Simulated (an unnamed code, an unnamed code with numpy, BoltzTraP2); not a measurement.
# LiCuBr2 (invented, alpha-NaFeO2 type): deformation potentials from strained cells, part 2 of 2

What does a small strain do to the gap and valleys of LiCuBr2 (invented, alpha-NaFeO2 type)? The cell was relaxed beforehand at this level; its volume lies 5.7 % under that of the starting entry.

unnamed code; DFT PBEsol, scalar-relativistic, plane waves, PAW.

So far. Step 5 (Strained cell: uniform, -0.5 %): The pressure is 0.67 GPa.

## 8. Strained cell: along z, +0.5 %

A stretch along z gives the potentials and stresses for that axis.

The cell differs from the one that the last finished run ended in (a 6.474 → 6.505 Å, b 6.474 → 6.505 Å, c 6.477 → 6.505 Å).

input.yaml reads:

```yaml
crystal:
  lattice:
    - [1.9012719911, 1.0977000572, 6.1235673715]
    - [-1.9012719911, 1.0977000572, 6.1235673715]
    - [0.0, -2.1953996304, 6.1235674592]
  atoms:
    - { symbol: Li, position: [1.0, 0.0, 0.0] }
    - { symbol: Cu, position: [0.5, 0.5, 0.5] }
    - { symbol: Br, position: [0.2466310166, 0.2466310166, 0.2466310166] }
    - { symbol: Br, position: [0.7533689834, 0.7533689834, 0.7533689834] }
kpoints:
  mp_grid: { grid: [6, 6, 6] }
hamiltonian:
  xc: pbesol
scf:
  occupations: { method: gaussian, width: 0.01 }
  n_extra_bands: 7
output:
  forces: true
  stress: true
  eigenvalues: true
  eigenstates:
    kpoints:
      - [0.0, 0.0, 0.0]
      - [0.0, 0.5, 0.5]
      - [0.5, 0.0, 0.5]
      - [0.5, 0.5, 0.0]
      - [0.0, 0.5, 0.5]
      - [0.5, 0.0, 0.5]
      - [0.5, 0.5, 0.0]
  write_potential: true
  volumetric_format: npy
relax:
  adjacent_minimum: "off"
  f_tol: 0.002
  max_steps: 30
```

Command:

```console
$ dft run input.yaml --threads 2 --pin off --max-ram 5120MiB --backend cpu --events-out ev --progress --plain --runs-dir out
```

Numbers of over 12 decimals in the logs are rounded to 6 here.

The program printed:

```text
[...]
Crystal: 4 atoms, lattice volume = 76.680 Å³
Basis set: ecut = 420 eV, 1491 PW (Γ), FFT grids on a1−a2, a2, −a2+a3, exchange–correlation on 54×90×54 points (8 copies of the dense FFT grid, shifted against one another)
Bands: 25, of which v1, the nominal top of the filled ones, is band 18 counted from 1 (17 counted from 0)
Symmetry: 12 space group operations
[...]
--- Relaxed structure (3 steps of the walk, 3 accepted, 0 SCFs on fresh bases) ---
  F+E_penalty+E_count = -12267.86610698 eV   max|allowed force component| = 1.349e-6 eV/Å
  atoms:
    - { symbol: Li, position: [1.000000, 0.0, 0.0] }
    - { symbol: Cu, position: [0.5, 0.5, 0.5] }
    - { symbol: Br, position: [0.246522, 0.246522, 0.246522] }
    - { symbol: Br, position: [0.753478, 0.753478, 0.753478] }
[key lines of the parts left out:]
SCF converged after 5 iterations
Free energy (F): -12267.866107 eV
Fermi energy:    7.650045 eV
P = ⅓ Tr σ = -0.1901 GPa (-1.901 kbar)
```

Wall time 11 s (2 threads of Arm Neoverse N1, shared host); peak memory 0.38 GiB.

From the run's Fermi level; bands 1 to 18 are filled. Levels at the listed points:

```
 k1   k2   k3  band 16 (eV)  band 17 (eV)  band 18 (eV)  band 19 (eV)  band 20 (eV)  band 21 (eV)
  0    0    0         -1.86       -0.9547       -0.9547        0.8294         2.357         4.991
  0  0.5  0.5        -1.736       -0.8988       -0.8294          1.29         2.445         4.487
0.5    0  0.5        -1.736       -0.8988       -0.8294          1.29         2.445         4.487
0.5  0.5    0        -1.736       -0.8988       -0.8294          1.29         2.445         4.487
  0  0.5  0.5        -1.736       -0.8988       -0.8294          1.29         2.445         4.487
0.5    0  0.5        -1.736       -0.8988       -0.8294          1.29         2.445         4.487
0.5  0.5    0        -1.736       -0.8988       -0.8294          1.29         2.445         4.487
```

## 9. Strained cell: along z, -0.5 %

The same strain reversed: the difference of the two runs gives the linear term.

The cell differs from the one that the last finished run ended in (a 6.505 → 6.448 Å, b 6.505 → 6.448 Å, c 6.505 → 6.448 Å, α 34.0 → 34.3°, β 34.0 → 34.3°, γ 34.0 → 34.3°).

Edit input.yaml of step 8 so:

```diff
@@ -2,5 +2,5 @@
   lattice:
-    - [1.9012719911, 1.0977000572, 6.1235673715]
-    - [-1.9012719911, 1.0977000572, 6.1235673715]
-    - [0.0, -2.1953996304, 6.1235674592]
+    - [1.9012719911, 1.0977000572, 6.0626363529]
+    - [-1.9012719911, 1.0977000572, 6.0626363529]
+    - [0.0, -2.1953996304, 6.0626364397]
   atoms:
```

The program printed:

```text
[...]
Crystal: 4 atoms, lattice volume = 75.917 Å³
Basis set: ecut = 420 eV, 1479 PW (Γ), FFT grids on a1−a2, a2, −a2+a3, exchange–correlation on 54×90×54 points (8 copies of the dense FFT grid, shifted against one another)
Bands: 25, of which v1, the nominal top of the filled ones, is band 18 counted from 1 (17 counted from 0)
Symmetry: 12 space group operations
[...]
--- Relaxed structure (3 steps of the walk, 3 accepted, 0 SCFs on fresh bases) ---
  F+E_penalty+E_count = -12267.86612803 eV   max|allowed force component| = 1.960e-6 eV/Å
  atoms:
    - { symbol: Li, position: [1.0, 1.1102230246251565e-16, -5.551115123125783e-17] }
    - { symbol: Cu, position: [0.5, 0.5, 0.5] }
    - { symbol: Br, position: [0.246766, 0.246766, 0.246766] }
    - { symbol: Br, position: [0.753234, 0.753234, 0.753234] }
[key lines of the parts left out:]
SCF converged after 5 iterations
Free energy (F): -12267.866128 eV
Fermi energy:    7.784777 eV
P = ⅓ Tr σ = 0.2160 GPa (2.160 kbar)
```

Wall time 11 s (2 threads); peak memory 0.39 GiB; 21 s of CPU time.

From the run's Fermi level; bands 1 to 18 are filled. Levels at the listed points:

```
 k1   k2   k3  band 16 (eV)  band 17 (eV)  band 18 (eV)  band 19 (eV)  band 20 (eV)  band 21 (eV)
  0    0    0        -1.894       -0.9813       -0.9813        0.8499         2.294         4.907
  0  0.5  0.5        -1.779       -0.9183         -0.85          1.28         2.447         4.466
0.5    0  0.5        -1.779       -0.9183         -0.85          1.28         2.447         4.466
0.5  0.5    0        -1.779       -0.9183         -0.85          1.28         2.447         4.466
  0  0.5  0.5        -1.779       -0.9183         -0.85          1.28         2.447         4.466
0.5    0  0.5        -1.779       -0.9183         -0.85          1.28         2.447         4.466
0.5  0.5    0        -1.779       -0.9183         -0.85          1.28         2.447         4.466
```

## 10. Deformation potentials

Levels of different cells share no zero. Differences between bands need none; single edges are taken against a deep semicore band.

This step: DFT PBEsol, scalar-relativistic, plane waves, PAW (unnamed code with numpy post-processing).

This step gave:

* modulus for uniform scaling (Voigt): 42.2 GPa
* conduction volume potential: -5.961 eV, from the deepest semicore band
* valence volume potential: -2.142 eV, from the deepest semicore band
* longitudinal constants: 64.2, 64.2, 63.2 GPa, along x, y and z of the run's Cartesian frame, ions relaxed
* bulk modulus: 42.1 GPa
* volume deformation potential of the gap: -3.819 eV, dE_gap/dlnV

Central differences at +-0.005; hydro per unit volume strain; mean over a degenerate set; potential at the nuclei: smooth potential under a Gaussian of 0.2 Å, mean over atoms; neither reference gives absolute potentials; axial rows are left out, since a level close to the edge can cross it under strain. Deformation, by row:

```
strain        band  point  kx (Å⁻¹)  ky (Å⁻¹)  kz (Å⁻¹)  dE/d(strain), from the electrostatic potential at the nuclei (eV)  the same from the deepest semicore band (eV)  lowest branch less the mean (eV)  highest branch less the mean (eV)
 hydro  conduction      Γ         0         0         0                                                                  -                                        -5.961                                 -                                  -
 hydro  conduction      F     0.826     0.477    -0.344                                                                  -                                        -2.108                                 -                                  -
 hydro     valence      F     0.826     0.477    -0.344                                                                  -                                        -2.142                                 -                                  -
```

One per cent more volume, by uniform scaling, moves the gap of 1.68 eV by -38 meV.

## 11. Results

```
modulus for uniform scaling (Voigt)     : 42.2 GPa
conduction volume potential             : -5.961 eV, from the deepest semicore band
valence volume potential                : -2.142 eV, from the deepest semicore band
longitudinal constants                  : 64.2, 64.2, 63.2 GPa, along x, y and z of the run's Cartesian frame, ions relaxed
bulk modulus                            : 42.1 GPa
volume deformation potential of the gap : -3.819 eV, dE_gap/dlnV
```

The gap changes by -3.82 eV per unit of uniform volume strain; no pressure coefficient is given, since the simple scheme used here fails for monoclinic and triclinic cells, for very soft cells and where levels near the edge can cross. Uniform shrinking of the cell opens the gap. Differences between bands need no reference. Shifts of a single edge depend on the reference, and the one used here is not absolute. Spin–orbit coupling is left out, which can shift and split bands of the heavier elements. The structure was built on a prototype and is not known to exist; its stability against other structures was not tested.

[Launcher and loader lines and one remark on files are left out of these logs.]

[Logs are printed without paths, hosts, clocks, repeated set-up lines and the standing remarks that a program may print on its own settings, such as how far it seeks lower states.]

[Hosts, paths, dates, database ids (printed as entryN), source tags and the programs' standing remarks are cut or masked in the printed files.]
